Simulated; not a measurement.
# CdO monolayer under biaxial strain in the plane of the sheet, part 2 of 3

Aim: how do the optical modes of CdO monolayer shift and split under this strain?

DFT LDA, scalar-relativistic, plane waves, PAW; PAW set soft_1.

So far: Set-up; Bringing the structure to rest.

## Step 3: Tight relaxation

Phonons need small forces and stress, so the relaxation is finished with tight tolerances on 9×9×1 k points.

input.yaml

```yaml
crystal:
  lattice:
    - [3.5730685028, 0.0, 0.0]
    - [-1.7865342514, 3.0943680928, 0.0]
    - [0.0, 0.0, 23.8]
  atoms:
    - { symbol: Cd, position: [0.3333333333, 0.6666666667, 0.4201680672] }
    - { symbol: O, position: [0.6666666667, 0.3333333333, 0.4201680672] }
  periodic: [true, true, false]
kpoints:
  mp_grid: { grid: [9, 9, 1] }
hamiltonian:
  xc: lda
  pseudopotentials: { kind: paw, paw: { folder: soft_1 }, xc_functional: pbe }
scf:
  occupations: { method: fixed }
output:
  forces: true
  stress: true
  eigenvalues: true
  write_density: true
  write_potential: true
  elf: true
  volumetric_format: npy
relax:
  adjacent_minimum: "off"
  f_tol: 0.001
  max_steps: 60
  cell: { stress_2d_tol: 0.002 }
```

Started as:

```console
$ dft run input.yaml --threads 4 --pin off --max-ram 16384MiB --backend cpu --events-out ev --progress --plain --runs-dir out
```

Numbers of over 12 decimals in the logs are rounded to 6 here.

Log:

```text
[...]
Crystal: 2 atoms, lattice volume = 263.142 Å³
Basis set: ecut = 420 eV, 5089 PW (Γ)
Bands: 17, of which v1, the nominal top of the filled ones, is band 13 counted from 1 (12 counted from 0)
Symmetry: 12 space group operations
[...]
k-points: 12 of 81 (time reversal used)
[...]
° read free of the cell's end (the report's vacuum.weakly_bound_levels)
--- Relaxed structure (1 steps of the walk, 1 accepted, 1 SCFs on fresh bases) ---
[...]
cell:  # Å, volume = 263.1421 Å³
    - [3.573069, 0.0, 0.0]
    - [-1.786534, 3.094368, 0.0]
    - [0.0, 0.0, 23.8]
  atoms:
    - { symbol: Cd, position: [0.333333, 0.666667, 0.420168] }
    - { symbol: O, position: [0.666667, 0.333333, 0.420168] }
[key lines of the parts left out:]
SCF converged after 7 iterations
Free energy (F): -8671.852952 eV
Fermi energy:    -5.225001 eV
P = ½ c Tr σ = -0.0018 N/m
```

Run time: 3.9 s. Hardware: 4 threads of Arm Neoverse V1, shared host; peak memory 0.46 GiB.

Little changed from the start: no atom moved by 0.005 Å and no cell edge by 0.1 %.

Electrostatic potential energy in the ab plane at fractional z = 0.420, with atoms of Cd and O within 0.2 Å of it. With pseudopotentials it is smooth inside the atoms' cores, unlike the true potential.

Values in eV, 13 rows by 14 columns, each cell a mean:
```
 -1  -2  -3  -7 -15 -21 -24 -24 -20 -12  -6  -3  -2  -1
 -2  -4  -8 -18 -26 -29 -30 -29 -25 -16  -6  -3  -1  -1
 -3  -8 -19 -28 -33 -36 -36 -31 -26 -16  -6  -2  -1  -1
 -6 -17 -27 -34 -40 -43 -38 -30 -23 -12  -4  -2  -1  -2
-11 -23 -30 -37 -42 -41 -34 -27 -18  -7  -3  -2  -2  -4
-15 -25 -30 -35 -36 -33 -28 -19 -10 -10 -17 -19 -11  -6
-15 -24 -28 -30 -29 -26 -19 -11 -18 -32 -39 -37 -24  -9
-12 -19 -23 -24 -20 -14  -8 -18 -37 -43 -44 -41 -24  -8
 -6  -9 -11 -10  -7  -4  -8 -34 -43 -44 -44 -34 -13  -4
 -3  -4  -4  -4  -2  -2 -12 -37 -43 -43 -38 -18  -4  -2
 -2  -2  -2  -1  -1  -2 -10 -29 -33 -29 -14  -3  -1  -1
 -1  -1  -1  -1  -2  -3  -6 -11 -12  -7  -3  -2  -1  -1
 -1  -1  -1  -2  -4  -7 -10 -12 -10  -6  -4  -2  -1  -1
```
Columns run along a (3.6 Å; values clipped at the 3rd and 97th percentile), rows up along b (3.6 Å). Atoms in or near the plane, at fractional coordinates: Cd at (0.33, 0.67), O at (0.67, 0.33).

ELF in the ab plane at fractional z = 0.420, with atoms of Cd and O within 0.2 Å of it. It is the smooth field of the valence electrons, not physical close to the nuclei.

Values, 13 rows by 14 columns, each cell a mean:
```
0.03 0.07 0.11 0.16 0.20 0.23 0.25 0.24 0.23 0.19 0.15 0.10 0.06 0.03
0.07 0.12 0.19 0.27 0.34 0.41 0.44 0.38 0.31 0.25 0.17 0.10 0.07 0.05
0.12 0.17 0.27 0.39 0.57 0.73 0.70 0.47 0.34 0.25 0.15 0.12 0.12 0.12
0.15 0.22 0.35 0.59 0.88 0.94 0.80 0.45 0.29 0.18 0.19 0.28 0.31 0.23
0.16 0.25 0.43 0.75 0.94 0.89 0.64 0.34 0.21 0.23 0.44 0.57 0.53 0.34
0.17 0.27 0.44 0.66 0.71 0.56 0.36 0.21 0.31 0.60 0.74 0.76 0.72 0.44
0.17 0.26 0.37 0.44 0.41 0.31 0.20 0.34 0.66 0.76 0.72 0.76 0.77 0.48
0.16 0.23 0.30 0.31 0.26 0.19 0.30 0.69 0.73 0.55 0.50 0.71 0.76 0.45
0.14 0.18 0.21 0.19 0.16 0.30 0.63 0.76 0.57 0.35 0.51 0.75 0.70 0.37
0.12 0.13 0.14 0.13 0.22 0.49 0.73 0.75 0.63 0.59 0.71 0.74 0.56 0.26
0.08 0.07 0.08 0.13 0.30 0.54 0.72 0.78 0.77 0.77 0.72 0.56 0.32 0.14
0.04 0.04 0.06 0.12 0.25 0.39 0.52 0.59 0.59 0.53 0.42 0.26 0.13 0.06
0.02 0.03 0.07 0.11 0.16 0.19 0.21 0.22 0.21 0.20 0.17 0.12 0.07 0.03
```
Columns run along a (3.6 Å), rows up along b (3.6 Å). Atoms in or near the plane, at fractional coordinates: Cd at (0.33, 0.67), O at (0.67, 0.33).

Valence density in the ab plane at fractional z = 0.420, with atoms of Cd and O within 0.2 Å of it. It is the smooth field of the valence electrons, not physical close to the nuclei.

Ten even steps from '0' (0 e/Å³) to '9' (23 e/Å³), each cell a mean:
```
00000000000000
00001221000000
00014652100000
00148972000000
00269851000000
00255410000000
00122100011100
00000000122100
00000001232100
00000001221000
00000000100000
00000000000000
00000000000000
```
Columns run along a (3.6 Å), rows up along b (3.6 Å). Atoms in or near the plane, at fractional coordinates: Cd at (0.33, 0.67), O at (0.67, 0.33).

The forces vanish by symmetry, within the tolerances set.

## Step 4: Modes at rest

Phonons follow from the second derivative of the energy, found here by linear response.

The modes at rest are the reference of the series.

input.yaml, the sections that differ from step 3:

```yaml
crystal:
  lattice:
    - [3.5730685027, 0.0, 0.0]
    - [-1.7865342514, 3.0943680928, 0.0]
    - [0.0, 0.0, 23.8]
  atoms:
    - { symbol: Cd, position: [0.3333333333, 0.6666666667, 0.4201680672] }
    - { symbol: O, position: [0.6666666667, 0.3333333333, 0.4201680672] }
  periodic: [true, true, false]
output:
  eigenvalues: true
phonons:
  method: dfpt
# kpoints, hamiltonian, scf: as in step 3
# relax: removed
```

Log:

```text
Warning: crystal.symmetry: narrowed to the stabiliser of the run's FFT grids — unitary ops 12 → 6. A phonons.method: dfpt run fills in the rows of the dynamical matrix that it does not solve by its symmetry operations, which is exact only for operations that map its FFT grids onto themselves: filled in by any other, the frequencies could depend on the order in which like atoms are typed, or, by more than the grids' own error, on where the crystal sits among the grids' points. Excluded: 6 operations. The run can therefore solve more perturbations, solve them on more k-points, or both, and cost more. [rest of the remark cut]
[...]
Crystal: 2 atoms, lattice volume = 263.142 Å³
Basis set: ecut = 420 eV, 5089 PW (Γ), exchange–correlation on 48×48×320 points (8 copies of the dense FFT grid, shifted against one another)
Bands: 17, of which v1, the nominal top of the filled ones, is band 13 counted from 1 (12 counted from 0)
Symmetry: 12 space group operations
k-points: 25 of 81 (irreducible under 2 space group operations, time reversal used)
[...]
SCF iter   1: F=—  HF=-8674.102147 eV  |F-HF|=—  |Δ(HF+E_count)|=         —  Δρ=5.07e-2  dr2=8.36e0  ethr=3.10e-3  ⟨swp⟩=6.1  Hψ=2123  notcnv=0  defer=47
[...]
SCF iter  12: F=-8671.852908 eV  HF=-8671.852908 eV  |F-HF|=3.09e-11  |Δ(HF+E_count)|=  7.86e-10  Δρ=1.46e-7  dr2=2.71e-11  ethr=1.00e-12  ⟨swp⟩=15.2  Hψ=4018  notcnv=0
SCF 1 converged in 12 iterations: F = -8671.852908 eV  dr2 = 2.71e-11
[...]
DFPT response loops at Γ: preconditioner auto → none (the input reference at scf.mixing.eps_inf says where Resta's filter doesn't serve); β = 0.50; Broyden in place of MSR1
SCF converged after 12 iterations
Free energy (F): -8671.852908 eV
[...]
Internal energy: -8671.852908 eV  (E = F + TS)
E sigma→0 (E₀):  -8671.852908 eV
Fermi energy:    -5.225052 eV
[...]
--- Band table (eV; the first three rows and the last of 25) ---
  k-point 0: bands = [... 9 lower, -11.6501, -7.4456, -5.2251, -5.2251, -4.5321, -1.1399 (-1.1400°), -0.0428, 0.4084]
  k-point 1: bands = [... 9 lower, -11.6242, -7.2903, -5.9472, -5.4358, -3.8445, -1.0367 (-1.0368°), 0.1610, 0.5869]
  k-point 2: bands = [... 9 lower, -11.5628, -7.0369, -6.9024, -5.9703, -2.8153, -0.7384 (-0.7384°), 0.7646, 1.1263]
  k-point 24: bands = [... 9 lower, -11.4007, -8.3618, -7.3937, -6.2730, -0.8798, 0.0292, 2.2989, 2.5668]
  ° read free of the cell's end (the report's vacuum.weakly_bound_levels)
--- Phonons (Γ-DFPT): 4 representative perturbations + reference, on 25 of 81 k-points (Σ response iterations 18) ---
  ASR residual: 3.247e-4 → 0.000e0 eV/Å²; symmetrization residual: 2.484e-5 eV/Å²
  The last average, over the group as it would stand without the narrowing to the FFT grids, took up to 3.553e-15 eV/Å² of the zone centre's force constants
  ASR residual per site (eV/Å²): 7.05e-5 3.25e-4
  Γ frequencies (cm⁻¹): 0.00 0.00 0.00 185.53 453.90 453.90
  non-analytic LO–TO correction: not included (Born effective charges unavailable; polar crystals: no LO–TO splitting at Γ)
```

Wall time 16 s (4 threads); peak memory 0.7 GiB.

Reading the cycles: dr2 is the Hartree energy of the density residual (eV), the measure of convergence; HF is the Harris–Foulkes estimate of the energy, which meets the free energy F at convergence.

This step gave:

- sum-rule residual before enforcement: 3.25e-4 eV/Å²
- point group: -6m2
- highest optical mode at the zone centre (no LO-TO term): 453.9 cm⁻¹
- lowest optical zone-centre mode: 185.5 cm⁻¹

Without the LO-TO term. Patterns of degenerate modes are one choice out of their space. Modes at Γ, with each element's share of the kinetic energy:

```tsv
mode	frequency (cm⁻¹)	symmetry	Cd %	O %
1	0.0	acoustic	88	12
2	0.0	acoustic	88	12
3	0.0	acoustic	88	12
4	185.5	A2''	12	88
5	453.9	E'	12	88
6	453.9	E'	12	88
```

Displacements in mode 4 (185.5 cm⁻¹), the largest set to 1:
```
Cd1  0.00  0.00 -0.14
O2   0.00  0.00  1.00
```

Displacements in mode 5 (453.9 cm⁻¹), the largest set to 1:
```
Cd1  0.00 -0.14  0.00
O2   0.00  1.00  0.00
```

Before it was imposed, the acoustic sum rule was missed by 3.2e-4 eV/Å². Small misses are needed for a sound result but don't prove that mesh and cutoff are converged. The lowest optical mode is real, 186 cm⁻¹.

## Step 5: Ground state of a member: biaxial strain of +5 % in the plane of the sheet

The cell takes a biaxial strain of +5 % in the plane of the sheet. The cell is held, and symmetry fixes the atoms.

input.yaml, the sections that differ from step 4:

```yaml
crystal:
  lattice:
    - [3.7517219278, 0.0, 0.0]
    - [-1.8758609639, 3.2490864974, 0.0]
    - [0.0, 0.0, 23.8]
  atoms:
    - { symbol: Cd, position: [0.3333333333, 0.6666666667, 0.4201680672] }
    - { symbol: O, position: [0.6666666667, 0.3333333333, 0.4201680672] }
  periodic: [true, true, false]
scf:
  occupations: { method: gaussian, width: 0.02 }
output:
  forces: true
  stress: true
  eigenvalues: true
# kpoints, hamiltonian: as in step 4
# phonons: removed
```

Log:

```text
[...]
Crystal: 2 atoms, lattice volume = 290.114 Å³
Basis set: ecut = 420 eV, 5671 PW (Γ)
Bands: 17, of which v1, the nominal top of the filled ones, is band 13 counted from 1 (12 counted from 0)
Symmetry: 12 space group operations
[...]
k-points: 12 of 81 (time reversal used)
[...]
SCF iter   1: F=—  HF=-8673.960299 eV  |F-HF|=—  |Δ(HF+E_count)|=         —  Δρ=4.83e-2  dr2=8.91e0  ethr=3.10e-3  ⟨swp⟩=9.1  Hψ=1358  notcnv=0
[...]
SCF iter  10: F=-8671.656572 eV  HF=-8671.656572 eV  |F-HF|=2.03e-8  |Δ(HF+E_count)|=   1.76e-7  Δρ=2.44e-6  dr2=3.46e-8  ethr=3.85e-10  ⟨swp⟩=8.1  Hψ=1292  notcnv=0
SCF 1 converged in 10 iterations: F = -8671.656572 eV  dr2 = 3.46e-8
[...]
SCF converged after 10 iterations
Free energy (F): -8671.656572 eV
[...]
Internal energy: -8671.656572 eV  (E = F + TS)
E sigma→0 (E₀):  -8671.656572 eV
Fermi energy:    -5.334187 eV
[...]
--- 2D stress c σ (N/m, compression-positive) ---
       -4.957773       0.000000       0.000000
        0.000000      -4.957773       0.000000
        0.000000       0.000000       0.000000
  P = ½ c Tr σ = -4.9578 N/m
--- Band table (eV; the first three rows and the last of 12) ---
  k-point 0: bands = [... 9 lower, -11.9665, -7.0730, -5.7037, -5.7037, -4.9650, -1.2145 (-1.2145°), -0.0711, 0.3737]
  k-point 1: bands = [... 9 lower, -11.9419, -6.9609, -6.3672, -5.8636, -4.2982, -1.1271 (-1.1271°), 0.1112, 0.5362]
  k-point 2: bands = [... 9 lower, -11.8817, -7.3220, -6.6750, -6.2669, -3.3065, -0.8720 (-0.8720°), 0.6506, 1.0266]
  k-point 11: bands = [... 9 lower, -11.4225, -8.7132, -8.2190, -5.9825, -0.2042, 0.4349, 1.6997, 2.6151]
  ° read free of the cell's end (the report's vacuum.weakly_bound_levels)
```

Elapsed: 2.1 s, on 4 threads; peak memory 0.46 GiB; 7.2 s of CPU time.

Numbers from this step:

```yaml
gap_on_the_k_mesh: 0.7387 eV
area_per_atom: 6.095 Å²
```

The forces vanish by symmetry.

## Step 6: Modes of this member: biaxial strain of +5 % in the plane of the sheet

The zone-centre modes follow for biaxial strain of +5 % in the plane of the sheet.

input.yaml: that of step 5 with these lines changed.

```diff
@@ -15,6 +15,6 @@
 scf:
-  occupations: { method: gaussian, width: 0.02 }
+  occupations: { method: fixed }
 output:
-  forces: true
-  stress: true
   eigenvalues: true
+phonons:
+  method: dfpt
```

Log:

```text
[...]
Crystal: 2 atoms, lattice volume = 290.114 Å³
Basis set: ecut = 420 eV, 5671 PW (Γ), exchange–correlation on 54×54×320 points (8 copies of the dense FFT grid, shifted against one another)
Bands: 17, of which v1, the nominal top of the filled ones, is band 13 counted from 1 (12 counted from 0)
Symmetry: 12 space group operations
k-points: 25 of 81 (irreducible under 2 space group operations, time reversal used)
[...]
SCF iter   1: F=—  HF=-8673.960031 eV  |F-HF|=—  |Δ(HF+E_count)|=         —  Δρ=4.83e-2  dr2=8.91e0  ethr=3.10e-3  ⟨swp⟩=5.5  Hψ=2093  notcnv=0  defer=47
[...]
SCF iter  11: F=-8671.656530 eV  HF=-8671.656530 eV  |F-HF|=2.00e-11  |Δ(HF+E_count)|=  7.28e-12  Δρ=4.69e-8  dr2=4.33e-12  ethr=1.00e-12  ⟨swp⟩=15.8  Hψ=3660  notcnv=0
SCF 1 converged in 11 iterations: F = -8671.656530 eV  dr2 = 4.33e-12
[...]
SCF converged after 11 iterations
Free energy (F): -8671.656530 eV
[...]
Internal energy: -8671.656530 eV  (E = F + TS)
E sigma→0 (E₀):  -8671.656530 eV
Fermi energy:    -5.704183 eV
[...]
--- Band table (eV; the first three rows and the last of 25) ---
  k-point 0: bands = [... 9 lower, -11.9668, -7.0734, -5.7042, -5.7042, -4.9654, -1.2157 (-1.2157°), -0.0695, 0.3882]
  k-point 1: bands = [... 9 lower, -11.9422, -6.9613, -6.3676, -5.8641, -4.2986, -1.1282 (-1.1282°), 0.1129, 0.5503]
  k-point 2: bands = [... 9 lower, -11.8820, -7.3224, -6.6755, -6.2673, -3.3069, -0.8729 (-0.8729°), 0.6525, 1.0395]
  k-point 24: bands = [... 9 lower, -11.7148, -8.3942, -7.3547, -6.2029, -1.5415, -0.2156, 1.7493, 2.2115]
  ° read free of the cell's end (the report's vacuum.weakly_bound_levels)
[...]
ASR residual: 9.487e-5 → 0.000e0 eV/Å²; symmetrization residual: 1.077e-5 eV/Å²
[...]
ASR residual per site (eV/Å²): 3.91e-5 9.49e-5
  Γ frequencies (cm⁻¹): 0.00 0.00 0.00 225.21 320.26 320.26
[...]
```

The job ended after 20 s (4 threads; peak memory 0.75 GiB).

Numbers from this step:

| Property | Result |
| --- | --- |
| gap on the k-mesh | 0.7388 eV |
| sum-rule residual before enforcement | 9.49e-5 eV/Å² |
| highest optical mode at the zone centre (no LO-TO term) | 320.3 cm⁻¹ |
| lowest optical zone-centre mode | 225.2 cm⁻¹ |

Without the LO-TO term. Patterns of degenerate modes are one choice out of their space. The modes at Γ (shares of kinetic energy by element, %):

```tsv
mode	frequency (cm⁻¹)	symmetry	Cd %	O %
1	0.0	acoustic	88	12
2	0.0	acoustic	88	12
3	0.0	acoustic	88	12
4	225.2	A2''	12	88
5	320.3	E'	12	88
6	320.3	E'	12	88
```

Displacements in mode 4 (225.2 cm⁻¹), the largest set to 1:
```
Cd1  0.00  0.00 -0.14
O2   0.00  0.00  1.00
```

Displacements in mode 5 (320.3 cm⁻¹), the largest set to 1:
```
Cd1  0.00 -0.14  0.00
O2   0.00  1.00  0.00
```

The lowest optical mode is real, 225 cm⁻¹, and the highest lies at 320.3 cm⁻¹.

Between step 4 and this run (strain 5 %) the value for the highest optical mode at the zone centre (no LO-TO term) moves from 454 cm⁻¹ to 320 cm⁻¹ (-29 %).

(Part 2 of 3 ends here.)

[Logs are printed without paths, hosts, clocks, repeated set-up lines and the standing remarks that a program may print on its own settings, such as how far it seeks lower states.]

[Hosts, paths, dates, database ids (printed as entryN), source tags and the programs' standing remarks are cut or masked in the printed files.]
